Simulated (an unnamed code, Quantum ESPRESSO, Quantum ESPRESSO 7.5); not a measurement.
# Evanescent states of CsCaF3, cubic perovskite type, lattice constant set to 4.672 Å

How good a tunnel barrier is CsCaF3, cubic perovskite type, lattice constant set to 4.672 Å?

Calculated with Quantum ESPRESSO 7.5; plane-wave DFT, PBE, GBRV ultrasoft pseudopotentials (cross-check by the unnamed code with PAW datasets).

The structure was built from a prototype and need not be the compound's stable phase.

### Step 1. Set-up

It takes space group Pm-3m (No. 221, cubic). The conventional cell has a = 4.672 Å, b = 4.672 Å, c = 4.672 Å, α = 90.00°, β = 90.00°, γ = 90.00°. Nearest to Cs lie 12 F at 3.30 Å. F has 2 Ca at 2.34 Å and 4 Cs at 3.30 Å nearest. Nearest to Ca lie 6 F at 2.34 Å. Farther neighbours and most contacts between anions are not listed.

Coordinates:

```cif
data_structure
_symmetry_space_group_name_H-M 'Pm-3m'
_symmetry_Int_Tables_number 221
_cell_length_a 4.6720
_cell_length_b 4.6720
_cell_length_c 4.6720
_cell_angle_alpha 90.000
_cell_angle_beta 90.000
_cell_angle_gamma 90.000
_cell_volume 101.98
loop_
_atom_site_label
_atom_site_type_symbol
_atom_site_symmetry_multiplicity
_atom_site_Wyckoff_symbol
_atom_site_fract_x
_atom_site_fract_y
_atom_site_fract_z
_atom_site_occupancy
Cs1 Cs 1 a 0.00000 0.00000 0.00000 1
F1 F 3 c 0.50000 0.50000 0.00000 1
Ca1 Ca 1 b 0.50000 0.50000 0.50000 1
```

### Step 2. Self-consistent run

pwcond needs a cell whose third axis lies along the current and stands perpendicular to the other two.

scf.in

```
&control
  prefix = 'scf'
  outdir = './out'
  pseudo_dir = './pseudo'
  calculation = 'scf'
  tprnfor = .true.
/
&system
  ibrav = 0
  nat = 5
  ntyp = 3
  ecutwfc = 40
  ecutrho = 200
  occupations = 'fixed'
  nbnd = 24
/
&electrons
  conv_thr = 1e-09
  mixing_beta = 0.6
  electron_maxstep = 120
/
ATOMIC_SPECIES
  Cs  132.9055  cs_pbe_v1.uspp.F.UPF
  F   18.9984  f_pbe_v1.4.uspp.F.UPF
  Ca  40.0780  ca_pbe_v1.uspp.F.UPF
CELL_PARAMETERS angstrom
  4.67200000000000 0.00000000000000 0.00000000000000
  0.00000000000000 4.67200000000000 0.00000000000000
  0.00000000000000 0.00000000000000 4.67200000000000
ATOMIC_POSITIONS crystal
  Cs  0.000000000000 0.000000000000 0.000000000000
  F   0.500000000000 0.500000000000 0.000000000000
  Ca  0.500000000000 0.500000000000 0.500000000000
  F   0.500000000000 0.000000000000 0.500000000000
  F   0.000000000000 0.500000000000 0.500000000000
K_POINTS automatic
  6 6 6 0 0 0
```

Launch:

```sh
$ OMP_NUM_THREADS=1 mpirun -n 2 pw.x -nk 2 -in scf.in > scf.out
```

Log:

```text
Program PWSCF v.7.5 starts
[citation notice left out]

     Parallel version (MPI & OpenMP), running on       2 processor cores
     Number of MPI processes:                 2
     Threads/MPI process:                     1

     MPI processes distributed on     1 nodes
[...]
Current dimensions of program PWSCF are:
     Max number of different atomic species (ntypx) = 10
     Max number of k-points (npk) =  40000
     Max angular momentum in pseudopotentials (lmaxx) =  4
     Message from routine setup:
     using ibrav=0 with symmetry is DISCOURAGED, use correct ibrav instead

     K-points division:     npool     =       2
     Subspace diagonalization in iterative solution of the eigenvalue problem:
     a serial algorithm will be used

     G-vector sticks info
     --------------------
     sticks:   dense  smooth     PW     G-vecs:    dense   smooth      PW
     Sum        1237     989    293                32795    23583    3887

     Using Slab Decomposition

     bravais-lattice index     =            0
     lattice parameter (alat)  =       8.8288  a.u.
     unit-cell volume          =     688.1848 (a.u.)^3
     number of atoms/cell      =            5
     number of atomic types    =            3
     number of electrons       =        40.00
     number of Kohn-Sham states=           24
     kinetic-energy cutoff     =      40.0000  Ry
     charge density cutoff     =     200.0000  Ry
     scf convergence threshold =      1.0E-09
     mixing beta               =       0.6000
     number of iterations used =            8  plain     mixing
     Exchange-correlation= SLA  PW   PBE  PBE
                           (   1   4   3   4   0   0   0)

     celldm(1)=   8.828800  celldm(2)=   0.000000  celldm(3)=   0.000000
     celldm(4)=   0.000000  celldm(5)=   0.000000  celldm(6)=   0.000000

     crystal axes: (cart. coord. in units of alat)
               a(1) = (   1.000000   0.000000   0.000000 )
               a(2) = (   0.000000   1.000000   0.000000 )
               a(3) = (   0.000000   0.000000   1.000000 )

     reciprocal axes: (cart. coord. in units 2 pi/alat)
               b(1) = (  1.000000  0.000000  0.000000 )
               b(2) = (  0.000000  1.000000  0.000000 )
               b(3) = (  0.000000  0.000000  1.000000 )

     PseudoPot. # 1 for Cs read from file:
     ./pseudo/cs_pbe_v1.uspp.F.UPF
     Pseudo is Ultrasoft + core correction, Zval =  9.0
     Generated by new atomic code, or converted to UPF format
     Using radial grid of  905 points,  6 beta functions with:
                l(1) =   0
                l(2) =   0
                l(3) =   1
                l(4) =   1
                l(5) =   2
                l(6) =   2
     Q(r) pseudized with  6 coefficients,  rinner =    1.500   1.500   1.500
                                                       1.500   1.500

     PseudoPot. # 2 for F  read from file:
     ./pseudo/f_pbe_v1.4.uspp.F.UPF
     Pseudo is Ultrasoft, Zval =  7.0
     Generated by new atomic code, or converted to UPF format
     Using radial grid of  799 points,  4 beta functions with:
                l(1) =   0
                l(2) =   0
                l(3) =   1
                l(4) =   1
     Q(r) pseudized with  8 coefficients,  rinner =    0.950   0.950   0.950

     PseudoPot. # 3 for Ca read from file:
     ./pseudo/ca_pbe_v1.uspp.F.UPF
     Pseudo is Ultrasoft + core correction, Zval = 10.0
     Generated by new atomic code, or converted to UPF format
     Using radial grid of  845 points,  6 beta functions with:
                l(1) =   0
                l(2) =   0
                l(3) =   1
                l(4) =   1
                l(5) =   2
                l(6) =   2
     Q(r) pseudized with  8 coefficients,  rinner =    1.500   1.500   1.500
                                                       1.500   1.500

     atomic species   valence    mass     pseudopotential
     Cs                9.00   132.90550     Cs( 1.00)
     F                 7.00    18.99840     F ( 1.00)
     Ca               10.00    40.07800     Ca( 1.00)

     48 Sym. Ops., with inversion, found

   Cartesian axes

     site n.     atom                  positions (alat units)
         1        Cs     tau(   1) = (   0.0000000   0.0000000   0.0000000  )
         2        F      tau(   2) = (   0.5000000   0.5000000   0.0000000  )
         3        Ca     tau(   3) = (   0.5000000   0.5000000   0.5000000  )
         4        F      tau(   4) = (   0.5000000   0.0000000   0.5000000  )
         5        F      tau(   5) = (   0.0000000   0.5000000   0.5000000  )

     number of k points=    20
                       cart. coord. in units 2pi/alat
        k(    1) = (   0.0000000   0.0000000   0.0000000), wk =   0.0092593
        k(    2) = (   0.0000000   0.0000000   0.1666667), wk =   0.0555556
        k(    3) = (   0.0000000   0.0000000   0.3333333), wk =   0.0555556
        k(    4) = (   0.0000000   0.0000000  -0.5000000), wk =   0.0277778
        k(    5) = (   0.0000000   0.1666667   0.1666667), wk =   0.1111111
        k(    6) = (   0.0000000   0.1666667   0.3333333), wk =   0.2222222
        k(    7) = (   0.0000000   0.1666667  -0.5000000), wk =   0.1111111
        k(    8) = (   0.0000000   0.3333333   0.3333333), wk =   0.1111111
        k(    9) = (   0.0000000   0.3333333  -0.5000000), wk =   0.1111111
        k(   10) = (   0.0000000  -0.5000000  -0.5000000), wk =   0.0277778
[...]
k(   20) = (  -0.5000000  -0.5000000  -0.5000000), wk =   0.0092593

     Dense  grid:    32795 G-vectors     FFT dimensions: (  40,  40,  40)

     Smooth grid:    23583 G-vectors     FFT dimensions: (  36,  36,  36)

     Estimated max dynamical RAM per process >      86.46 MB

     Estimated total dynamical RAM >     164.90 MB

     Check: negative core charge=   -0.000001

     Initial potential from superposition of free atoms

     starting charge      39.9552, renormalised to      40.0000
     Starting wfcs are   35 randomized atomic wfcs

     total cpu time spent up to now is        0.9 secs

     per-process dynamical memory:    40.6 Mb

     Self-consistent Calculation

     iteration #  1     ecut=    40.00 Ry     beta= 0.60
     Davidson diagonalization with overlap
     ethr =  1.00E-02,  avg # of iterations =  2.0

     total cpu time spent up to now is        1.8 secs

     total energy              =    -284.35172975 Ry
     estimated scf accuracy    <       0.68672866 Ry

     iteration #  2     ecut=    40.00 Ry     beta= 0.60
[...]
total energy              =    -284.53679736 Ry
     estimated scf accuracy    <       0.51657503 Ry

     iteration #  3     ecut=    40.00 Ry     beta= 0.60
[...]
total energy              =    -284.63573017 Ry
     estimated scf accuracy    <       0.00588949 Ry

     iteration #  4     ecut=    40.00 Ry     beta= 0.60
[...]
c_bands:  1 eigenvalues not converged
[...]
total energy              =    -284.63706899 Ry
     estimated scf accuracy    <       0.00162920 Ry

     iteration #  5     ecut=    40.00 Ry     beta= 0.60
[...]
total energy              =    -284.63743329 Ry
     estimated scf accuracy    <       0.00001494 Ry

     iteration #  6     ecut=    40.00 Ry     beta= 0.60
[...]
total energy              =    -284.63744053 Ry
     estimated scf accuracy    <       0.00000538 Ry

     iteration #  7     ecut=    40.00 Ry     beta= 0.60
[...]
total energy              =    -284.63744198 Ry
     estimated scf accuracy    <       0.00000006 Ry

     iteration #  8     ecut=    40.00 Ry     beta= 0.60
[...]
total energy              =    -284.63744221 Ry
     estimated scf accuracy    <       0.00000002 Ry

     iteration #  9     ecut=    40.00 Ry     beta= 0.60
[...]
total energy              =    -284.63744222 Ry
     estimated scf accuracy    <          2.4E-09 Ry

     iteration # 10     ecut=    40.00 Ry     beta= 0.60
[...]
End of self-consistent calculation

          k = 0.0000 0.0000 0.0000 (  2945 PWs)   bands (ev):

   -34.3574 -17.1896 -17.0263 -17.0263 -15.6523 -15.4101 -15.4101 -15.4101
    -2.5638  -2.5638  -2.5638   1.2182   1.2182   1.2182   1.6043   1.6043
     1.6043   1.8429   1.8429   1.8429   8.4885  10.1496  10.1496  10.1496

          k = 0.0000 0.0000 0.1667 (  2934 PWs)   bands (ev):

   -34.3569 -17.2370 -17.0893 -17.0259 -15.6632 -15.4095 -15.4095 -15.2499
    -2.5862  -2.5432  -2.5432   1.0841   1.2074   1.2074   1.5744   1.5744
     1.5746   1.6837   1.8072   1.8072   8.8664  10.2248  10.3181  10.3182

          k = 0.0000 0.0000 0.3333 (  2930 PWs)   bands (ev):

   -34.3558 -17.3986 -17.1037 -17.0251 -15.6831 -15.4083 -15.4083 -14.9749
    -2.6307  -2.5009  -2.5009   0.7960   1.1676   1.1676   1.4266   1.5161
     1.5456   1.5456   1.7242   1.7242   9.6800  10.3982  10.7132  10.7132

          k = 0.0000 0.0000-0.5000 (  2906 PWs)   bands (ev):

   -34.3552 -17.4774 -17.0984 -17.0247 -15.6929 -15.4078 -15.4078 -14.8513
    -2.6527  -2.4791  -2.4791   0.6451   1.1380   1.1380   1.3217   1.4878
     1.5569   1.5569   1.6671   1.6671  10.1852  10.5014  10.9709  10.9709

          k = 0.0000 0.1667 0.1667 (  2939 PWs)   bands (ev):

   -34.3563 -17.2525 -17.1578 -17.0531 -15.6717 -15.4089 -15.2517 -15.2475
    -2.6092  -2.5448  -2.5221   1.0077   1.1431   1.2058   1.4529   1.5377
     1.5653   1.6313   1.7686   1.8070   9.2032  10.2626  10.2843  10.4863

          k = 0.0000 0.1667 0.3333 (  2933 PWs)   bands (ev):

   -34.3552 -17.3942 -17.1920 -17.0549 -15.6872 -15.4078 -15.2491 -14.9747
    -2.6549  -2.5485  -2.4785   0.7607   1.0821   1.1847   1.2374   1.4957
     1.5058   1.6344   1.6789   1.7715   9.9285  10.4119  10.6803  10.7587

[...]
highest occupied, lowest unoccupied level (ev):     1.9259    8.4885

!    total energy              =    -284.63744222 Ry
     estimated scf accuracy    <          4.9E-11 Ry

     The total energy is the sum of the following terms:
     one-electron contribution =    -125.94331991 Ry
     hartree contribution      =      82.43877645 Ry
     xc contribution           =     -70.47233247 Ry
     ewald contribution        =    -170.66056630 Ry

     convergence has been achieved in  10 iterations

     Forces acting on atoms (cartesian axes, Ry/au):

     atom    1 type  1   force =     0.00000000    0.00000000    0.00000000
     atom    2 type  2   force =     0.00000000    0.00000000    0.00000000
     atom    3 type  3   force =     0.00000000    0.00000000    0.00000000
     atom    4 type  2   force =     0.00000000    0.00000000    0.00000000
     atom    5 type  2   force =     0.00000000    0.00000000    0.00000000

     Total force =     0.000000     Total SCF correction =     0.000000

[...]
=------------------------------------------------------------------------------=
   JOB DONE.
=------------------------------------------------------------------------------=
```

Run time: 14 s. Hardware: 2 MPI ranks of Arm Neoverse V2, shared host; peak memory 0.18 GiB; 29 s of CPU time.

Numbers from this step:

- free energy: -3872.6897 eV
- valence top, on the run's zero: 1.926 eV
- conduction bottom, on the run's zero: 8.488 eV
- gap by band count: 6.563 eV

The run needed 10 iterations to bring the estimated error under 1e-09 Ry.

(Continued in part 2 of 4.)

[Logs are printed without paths, hosts, clocks, repeated set-up lines and the standing remarks that a program may print on its own settings, such as how far it seeks lower states.]

[Hosts, paths, dates, database ids (printed as entryN), source tags and the programs' standing remarks are cut or masked in the printed files.]

[Maps of the electrostatic potential energy from the unnamed code leave out the sawtooth potential of an applied field or a dipole correction, so their vacuum need not be flat; planar profiles and work functions include it.]
